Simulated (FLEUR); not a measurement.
# Os/1 ML Co on Os(0001), fcc site, 2 substrate layers: which magnetic order is lowest, part 3 of 3

Aim: find out whether Os/1 ML Co on Os(0001), fcc site, 2 substrate layers carries moments, and which collinear order costs least.

FLEUR MaX-R8.1; PBE; all-electron FLAPW film, Dirac cores, scalar-relativistic bands.

So far, largest spin moment in the muffin-tin sphere (μB): step 2 (run 1 (ferro +)) 1.37; step 3 (run 2 (antiferro q=(0,1/2,0) +-)) 0.892.

## 5. An attempt with other settings

Level of this step: DFT, all-electron FLAPW, input refused (FLEUR).

A slip in the input shows what the program catches and what it lets pass.

Input file inp.xml:

```
<?xml version="1.0" encoding="UTF-8" standalone="no"?>
<fleurInput fleurInputVersion="0.39">
   <comment>
      CoOs3
   </comment>
   <calculationSetup>
      <cutoffs Kmax="3.6" Gmax="10.8" GmaxXC="10.8" numbands="0"/>
      <scfLoop itmax="60" minDistance="0.00002" maxIterBroyd="25" imix="Anderson" alpha="small" precondParam="0.0" spinf="2.0" sdNocoIR="T"/>
      <coreElectrons ctail="T" frcor="F" kcrel="0" coretail_lmax="0"/>
      <xcFunctional name="pbe" relativisticCorrections="F"/>
      <magnetism jspins="2"/>
      <soc l_soc="F" theta="0.0" phi="0.0" spav="F"/>
      <expertModes spex="0" secvar="F"/>
      <geometryOptimization l_f="F" forcealpha="1.0" forcemix="BFGS" epsdisp="0.00001" epsforce="0.00001"/>
      <ldaU l_linMix="F" mixParam="0.05" spinf="1.0"/>
   </calculationSetup>
   <cell>
      <bzIntegration valenceElectrons="59.0" mode="hist" fermiSmearingEnergy="0.00183747">
         <kPointListSelection listName="default-1"/>
         <xi:include xmlns:xi="http://www.w3.org/2001/XInclude" href="kpts.xml"> </xi:include>
      </bzIntegration>
      <xi:include xmlns:xi="http://www.w3.org/2001/XInclude" href="sym.xml"> </xi:include>
      <filmLattice scale="1.0" dVac="17.47" dTilda="19.97">
         <bravaisMatrixFilm>
            <row-1>    5.1667001356448914     0.0000000143052268</row-1>
            <row-2>   -2.5833500802096001     4.4744935640505812</row-2>
         </bravaisMatrixFilm>
         <vacuumEnergyParameters vacuum="1" spinUp="-.25" spinDown="-.25"/>
         <vacuumEnergyParameters vacuum="2" spinUp="-.25" spinDown="-.25"/>
      </filmLattice>
   </cell>
   <atomSpecies>
      <species name="Osmium (Os)" element="Os" atomicNumber="76">
         <mtSphere radius="2.35" gridPoints="777" logIncrement="0.017"/>
         <atomicCutoffs lmax="10" lnonsphr="8"/>
         <electronConfig flipSpins="F">
            <coreConfig>(1s1/2) (2s1/2) (2p1/2) (2p3/2) (3s1/2) (3p1/2) (3p3/2) (4s1/2) (3d3/2) (3d5/2) (4p1/2) (4p3/2) (5s1/2) (4d3/2) (4d5/2) (4f5/2) (4f7/2)</coreConfig>
            <valenceConfig>(5p1/2) (5p3/2) (6s1/2) (5d3/2) (5d5/2)</valenceConfig>
            <stateOccupation state="(5d3/2)" spinUp="1.200000" spinDown="1.200000"/>
            <stateOccupation state="(5d5/2)" spinUp="1.800000" spinDown="1.800000"/>
         </electronConfig>
         <energyParameters s="6" p="6" d="5" f="5"/>
         <lo type="SCLO" l="1" n="5" eDeriv="0"/>
      </species>
      <species name="Cobalt (Co2.000" element="Co" atomicNumber="27">
         <mtSphere radius="2.35" gridPoints="777" logIncrement="0.016"/>
         <atomicCutoffs lmax="10" lnonsphr="8"/>
         <electronConfig flipSpins="F">
            <coreConfig>(1s1/2) (2s1/2) (2p1/2) (2p3/2)</coreConfig>
            <valenceConfig>(3s1/2) (3p1/2) (3p3/2) (4s1/2) (3d3/2) (3d5/2)</valenceConfig>
            <stateOccupation state="(3d3/2)" spinUp="1.5" spinDown="1.3"/>
            <stateOccupation state="(3d5/2)" spinUp="3.0" spinDown="1.2"/>
         </electronConfig>
         <energyParameters s="4" p="4" d="3" f="4"/>
         <lo type="SCLO" l="0" n="3" eDeriv="0"/>
         <lo type="SCLO" l="1" n="3" eDeriv="0"/>
      </species>
   </atomSpecies>
   <atomGroups>
      <atomGroup species="Osmium (Os)">
         <filmPos label="                   1">.0000000000 .0000000000 -5.9853690091</filmPos>
         <force calculate="T" relaxXYZ="TTT"/>
      </atomGroup>
      <atomGroup species="Osmium (Os)">
         <filmPos label="                   2">-1.000/3.000 1.000/3.000 -1.9038207639</filmPos>
         <force calculate="T" relaxXYZ="TTT"/>
      </atomGroup>
      <atomGroup species="Cobalt (Co2.000">
         <filmPos label="                   3">1.000/3.000 -1.000/3.000 2.0407741226</filmPos>
         <force calculate="T" relaxXYZ="TTT"/>
      </atomGroup>
      <atomGroup species="Osmium (Os)">
         <filmPos label="                   4">.0000000000 .0000000000 5.9853690091</filmPos>
         <force calculate="T" relaxXYZ="TTT"/>
      </atomGroup>
   </atomGroups>
   <output dos="F" band="F" slice="F">
      <bandDOS minEnergy="-.5*Htr" maxEnergy="0.5*Htr" sigma="0.015" storeEVData="T"/>
      <plotting iplot="0" polar="F">
         <plot TwoD="T" vec1="  1.0  0.0  0.0" vec2="  0.0  1.0  0.0" vec3="  0.0  0.0  1.0" zero="  0.0  0.0 -0.5" file="plot"/>
      </plotting>
      <moessbauerParams electricFieldGradient="F" isomerShift="F" coreHyperfine="F" valenceHyperfine="F"/>
   </output>
</fleurInput>
```

Input file crystal.txt:

```
CoOs3
&input film=T cartesian=F /
2.73409996739  0.00000000757  0.00000000000
-1.36704999025  2.36780002446  0.00000000000
0.00000000000  0.00000000000  1.00000000000
1.8897261246
1.0 1.0 1.0

4
76 0.00000000000  0.00000000000  -5.98536900914
76 0.66666666667  0.33333333333  -1.90382076392
27 0.33333333333  0.66666666667  2.04077412261 : 2.000
76 0.00000000000  0.00000000000  5.98536900914

&kpt div1=12 div2=12 div3=1 gamma=T /
```

Run with:

```console
> OMP_NUM_THREADS=1 inpgen -f crystal.txt > inpgen.log  # inp.xml is then edited as shown
> OMP_NUM_THREADS=1 mpirun -n 4 fleur_MPI > fleur.log
```

What it wrote:

```text
Welcome to FLEUR        (www.flapw.de)
      MaX-Release 8.1          (www.max-centre.eu)
 Unknown character string found: small
 Defined variables:
Pi = 3.1415926536
Deg = .0174532925
Ang = 1.8897261248
nm = 18.8972612477
pm = .0188972612
Bohr = 1.0000000000
Htr = 1.0000000000
eV = .0367493222
Ry = .5000000000
up = 999.0000000000
down = -999.0000000000
**************FLEUR-Error*****************
Error message: Error in expression:Unknown character string found: small
Error occurred in subroutine: calculator
Error from PE:0/4
*****************************************

Memory (rank 0): 0.030 GB (peak 0.026 GB)
```

Run time: 2.7 s. Hardware: 4 MPI ranks of Intel Xeon Platinum 8259CL at 2.50GHz (Skylake/Cascade Lake), shared host; peak memory 0.14 GiB.

The program refused the input before any cycle.

The program's message: “Error in expression:Unknown character string found: small”

The fault in the input: a word for a number.

The field takes a number or an expression of known constants, and this word is neither.

## 6. The states side by side

Free energies are divided by the number of seeded atoms, so that cells of unlike size compare. Wavevectors q in the names are fractions of the primitive cell's reciprocal vectors.

Orders:

```
                   start                                  final state  typed order kept  energy over the lowest (meV a seeded atom)  largest sphere moment (μB)  net moment (μB a primitive cell)  mesh matched  CPU time (s)
                 ferro +  ferromagnetic, with opposed induced moments               yes                                           0                       1.366                             1.264           yes         555.5
antiferro q=(0,1/2,0) +-                            antiferromagnetic               yes                                       60.08                      0.8924                                 0           yes          7802
    no spin polarisation                                 non-magnetic                 -                                       74.55                           0                                 0           yes         235.9
```

## 7. Spin–orbit coupling, moments along z

Spin–orbit coupling ties the spins to the lattice and lets orbital moments form.

A new self-consistent run of the start ferro +, with the moments along z.

Input file inp.xml:

```
<?xml version="1.0" encoding="UTF-8" standalone="no"?>
<fleurInput fleurInputVersion="0.39">
   <comment>
      CoOs3
   </comment>
   <calculationSetup>
      <cutoffs Kmax="3.6" Gmax="10.8" GmaxXC="10.8" numbands="139"/>
      <scfLoop itmax="120" minDistance="0.00002" maxIterBroyd="25" imix="Anderson" alpha="0.03" precondParam="0.0" spinf="2.0" sdNocoIR="T"/>
      <coreElectrons ctail="T" frcor="F" kcrel="0" coretail_lmax="0"/>
      <xcFunctional name="pbe" relativisticCorrections="F"/>
      <magnetism jspins="2"/>
      <soc l_soc="T" theta="0.0" phi="0.0" spav="F"/>
      <expertModes spex="0" secvar="F"/>
      <geometryOptimization l_f="F" forcealpha="1.0" forcemix="BFGS" epsdisp="0.00001" epsforce="0.00001"/>
      <ldaU l_linMix="F" mixParam="0.05" spinf="1.0"/>
   </calculationSetup>
   <cell>
      <bzIntegration valenceElectrons="59.0" mode="hist" fermiSmearingEnergy="0.00183747">
         <kPointListSelection listName="default-1"/>
         <xi:include xmlns:xi="http://www.w3.org/2001/XInclude" href="kpts.xml"> </xi:include>
      </bzIntegration>
      <xi:include xmlns:xi="http://www.w3.org/2001/XInclude" href="sym.xml"> </xi:include>
      <filmLattice scale="1.0" dVac="17.47" dTilda="19.97">
         <bravaisMatrixFilm>
            <row-1>    5.1667001356448914     0.0000000143052268</row-1>
            <row-2>   -2.5833500802096001     4.4744935640505812</row-2>
         </bravaisMatrixFilm>
         <vacuumEnergyParameters vacuum="1" spinUp="-.25" spinDown="-.25"/>
         <vacuumEnergyParameters vacuum="2" spinUp="-.25" spinDown="-.25"/>
      </filmLattice>
   </cell>
   <atomSpecies>
      <species name="Osmium (Os)" element="Os" atomicNumber="76">
         <mtSphere radius="2.35" gridPoints="777" logIncrement="0.017"/>
         <atomicCutoffs lmax="10" lnonsphr="8"/>
         <electronConfig flipSpins="F">
            <coreConfig>(1s1/2) (2s1/2) (2p1/2) (2p3/2) (3s1/2) (3p1/2) (3p3/2) (4s1/2) (3d3/2) (3d5/2) (4p1/2) (4p3/2) (5s1/2) (4d3/2) (4d5/2) (4f5/2) (4f7/2)</coreConfig>
            <valenceConfig>(5p1/2) (5p3/2) (6s1/2) (5d3/2) (5d5/2)</valenceConfig>
            <stateOccupation state="(5d3/2)" spinUp="1.200000" spinDown="1.200000"/>
            <stateOccupation state="(5d5/2)" spinUp="1.800000" spinDown="1.800000"/>
         </electronConfig>
         <energyParameters s="6" p="6" d="5" f="5"/>
         <lo type="SCLO" l="1" n="5" eDeriv="0"/>
      </species>
      <species name="Cobalt (Co2.000" element="Co" atomicNumber="27">
         <mtSphere radius="2.35" gridPoints="777" logIncrement="0.016"/>
         <atomicCutoffs lmax="10" lnonsphr="8"/>
         <electronConfig flipSpins="F">
            <coreConfig>(1s1/2) (2s1/2) (2p1/2) (2p3/2)</coreConfig>
            <valenceConfig>(3s1/2) (3p1/2) (3p3/2) (4s1/2) (3d3/2) (3d5/2)</valenceConfig>
            <stateOccupation state="(3d3/2)" spinUp="1.5" spinDown="1.3"/>
            <stateOccupation state="(3d5/2)" spinUp="3.0" spinDown="1.2"/>
         </electronConfig>
         <energyParameters s="4" p="4" d="3" f="4"/>
         <lo type="SCLO" l="0" n="3" eDeriv="0"/>
         <lo type="SCLO" l="1" n="3" eDeriv="0"/>
      </species>
   </atomSpecies>
   <atomGroups>
      <atomGroup species="Osmium (Os)">
         <filmPos label="                   1">.0000000000 .0000000000 -5.9853690091</filmPos>
         <force calculate="T" relaxXYZ="TTT"/>
      </atomGroup>
      <atomGroup species="Osmium (Os)">
         <filmPos label="                   2">-1.000/3.000 1.000/3.000 -1.9038207639</filmPos>
         <force calculate="T" relaxXYZ="TTT"/>
      </atomGroup>
      <atomGroup species="Cobalt (Co2.000">
         <filmPos label="                   3">1.000/3.000 -1.000/3.000 2.0407741226</filmPos>
         <force calculate="T" relaxXYZ="TTT"/>
      </atomGroup>
      <atomGroup species="Osmium (Os)">
         <filmPos label="                   4">.0000000000 .0000000000 5.9853690091</filmPos>
         <force calculate="T" relaxXYZ="TTT"/>
      </atomGroup>
   </atomGroups>
   <output dos="F" band="F" slice="F">
      <bandDOS minEnergy="-.5*Htr" maxEnergy="0.5*Htr" sigma="0.015" storeEVData="T"/>
      <plotting iplot="0" polar="F">
         <plot TwoD="T" vec1="  1.0  0.0  0.0" vec2="  0.0  1.0  0.0" vec3="  0.0  0.0  1.0" zero="  0.0  0.0 -0.5" file="plot"/>
      </plotting>
      <moessbauerParams electricFieldGradient="F" isomerShift="F" coreHyperfine="F" valenceHyperfine="F"/>
   </output>
</fleurInput>
```

Input file crystal.txt:

```
CoOs3
&input film=T cartesian=F /
2.73409996739  0.00000000757  0.00000000000
-1.36704999025  2.36780002446  0.00000000000
0.00000000000  0.00000000000  1.00000000000
1.8897261246
1.0 1.0 1.0

4
76 0.00000000000  0.00000000000  -5.98536900914
76 0.66666666667  0.33333333333  -1.90382076392
27 0.33333333333  0.66666666667  2.04077412261 : 2.000
76 0.00000000000  0.00000000000  5.98536900914

&soc 0.0000000 0.0000000 /
&kpt div1=12 div2=12 div3=1 gamma=T /
```

What it wrote:

```text
[banner, memory and clock lines left out]
Welcome to FLEUR        (www.flapw.de)
      MaX-Release 8.1          (www.max-centre.eu)

 ========== k-point set info ==========
 Selected k-point list: default-1
 k-point list type: mesh
 0 x 0 x 0
 Number of k points: 52

 [... set-up left out ...]
 Iteration:     1   Distance:      31.95378006 me/bohr^3
 Iteration:     2   Distance:      15.56127108 me/bohr^3
 Iteration:     3   Distance:      14.22840044 me/bohr^3
 Iteration:     4   Distance:      13.84318525 me/bohr^3
 Iteration:     5   Distance:       9.95558674 me/bohr^3
 Iteration:     6   Distance:       7.75501497 me/bohr^3
 Iteration:     7   Distance:       5.21925914 me/bohr^3
 Iteration:     8   Distance:       4.62924111 me/bohr^3
 Iteration:     9   Distance:       2.90591946 me/bohr^3
 Iteration:    10   Distance:       5.29917474 me/bohr^3
[... 26 iterations left out ...]
 Iteration:    37   Distance:       0.00064685 me/bohr^3
 Iteration:    38   Distance:       0.00062814 me/bohr^3
 Iteration:    39   Distance:       0.00031602 me/bohr^3
 Iteration:    40   Distance:       0.00016668 me/bohr^3
 Iteration:    41   Distance:       0.00024483 me/bohr^3
 Iteration:    42   Distance:       0.00008252 me/bohr^3
 Iteration:    43   Distance:       0.00005336 me/bohr^3
 Iteration:    44   Distance:       0.00002908 me/bohr^3
 Iteration:    45   Distance:       0.00002125 me/bohr^3
 Iteration:    46   Distance:       0.00000634 me/bohr^3

 ********************************************************************
 Run finished successfully
 Stop message:
   all done
 ********************************************************************

--- out.xml (last complete iteration) ---
<iteration numberForCurrentRun="   46" overallNumber="   46">
         [... left out ...]
         <bandgap value="0.0102555663" units="eV"/>
         <sumValenceSingleParticleEnergies value="-65.9350664723" units="Htr"/>
         <FermiEnergy value="-0.2023904788" units="Htr"/>
         [... left out ...]
         <magneticMomentsInMTSpheres units="muBohr">
            <globalMagMoment atomType="1" vec="0.00000   0.00000  -0.08457"/>
            <globalMagMoment atomType="2" vec="0.00000   0.00000  -0.03946"/>
            <globalMagMoment atomType="3" vec="0.00000   0.00000   1.35685"/>
            <globalMagMoment atomType="4" vec="0.00000   0.00000   0.11383"/>
         </magneticMomentsInMTSpheres>
         <orbitalMomentsInMTSpheres units="muBohr">
            <globalMagMoment atomType="1" vec="0.00000   0.00000  -0.01470"/>
            <globalMagMoment atomType="2" vec="0.00000   0.00000  -0.02188"/>
            <globalMagMoment atomType="3" vec="0.00000   0.00000   0.10465"/>
            <globalMagMoment atomType="4" vec="0.00000   0.00000   0.01899"/>
         </orbitalMomentsInMTSpheres>
         [... left out ...]
         <totalEnergy value="   -53239.4218136438" units="Htr">
            <sumOfEigenvalues value="   -32751.0512567554">
               <coreElectrons value="-32685.1161902832"/>
               <valenceElectrons value="-65.9350664723"/>
            </sumOfEigenvalues>
         [... left out ...]
            <freeEnergy value="-53239.4235256010"/>
            <extrapolationTo0K value="-53239.4226696224"/>
         </totalEnergy>
         <densityConvergence units="me/bohr^3">
            <chargeDensity spin="1" distance="0.0000028678"/>
            <chargeDensity spin="2" distance="0.0000041459"/>
            <overallChargeDensity distance="0.0000032696"/>
            <spinDensity distance="0.0000063352"/>
         </densityConvergence>
      </iteration>
```

Wall time 11 min (4 MPI ranks); peak memory 0.82 GiB.

Spin moment in the muffin-tin sphere by atom:

```
atom  spin moment in the muffin-tin sphere (μB)
 Os1                                      -0.08
 Os2                                      -0.04
 Co3                                       1.36
 Os4                                       0.11
```

This step gave:

* free energy: -1448718.5171 eV
* program's band gap on this mesh (in a metal only a level spacing): 0.01026 eV
* magnetization: 1.305 μB
* final state: ferromagnetic, with opposed induced moments
* orbital moment along the spin: 0.1047 μB

Orbital moment in the sphere, along the spin axis by atom:

```
atom  orbital moment in the sphere, along the spin axis (μB)
 Os1                                                  -0.015
 Os2                                                  -0.022
 Co3                                                   0.105
 Os4                                                   0.019
```

## 8. Summary of results

| Item | Value |
| --- | --- |
| lowest state found | ferromagnetic (typed ferro +) |
| largest site spin moment | 1.37 μB |
| next finished state | antiferromagnetic, 60.1 meV a seeded atom higher |
| energy gained by spin polarisation | 74.5 meV a seeded atom |
| orbital moment on the atom of largest spin, along its spin (spin–orbit run) | 0.105 μB |

What this shows: The lowest state found is ferromagnetic, reached from the start ferro +, with moments up to 1.37 μB. The next finished state costs 60 meV a seeded atom. The orbital moment is parallel to the spin, as Hund's third rule has it for a shell over half filled. Only 3 starts were tried; other patterns of signs, canted and longer-period orders were not. A substrate of 2 unrelaxed layers is a model; thickness and relaxation can move these numbers.

[Logs and program files are shortened in this print: banners, set-up blocks, solver, clock and traceback lines can be left out without a mark of their own.]

[Logs are printed without paths, hosts, clocks, repeated set-up lines and the standing remarks that a program may print on its own settings, such as how far it seeks lower states.]

[Hosts, paths, dates, database ids (printed as entryN), source tags and the programs' standing remarks are cut or masked in the printed files.]

[Where a cell is said to come from a database of computed structures, the database is the Materials Project.]
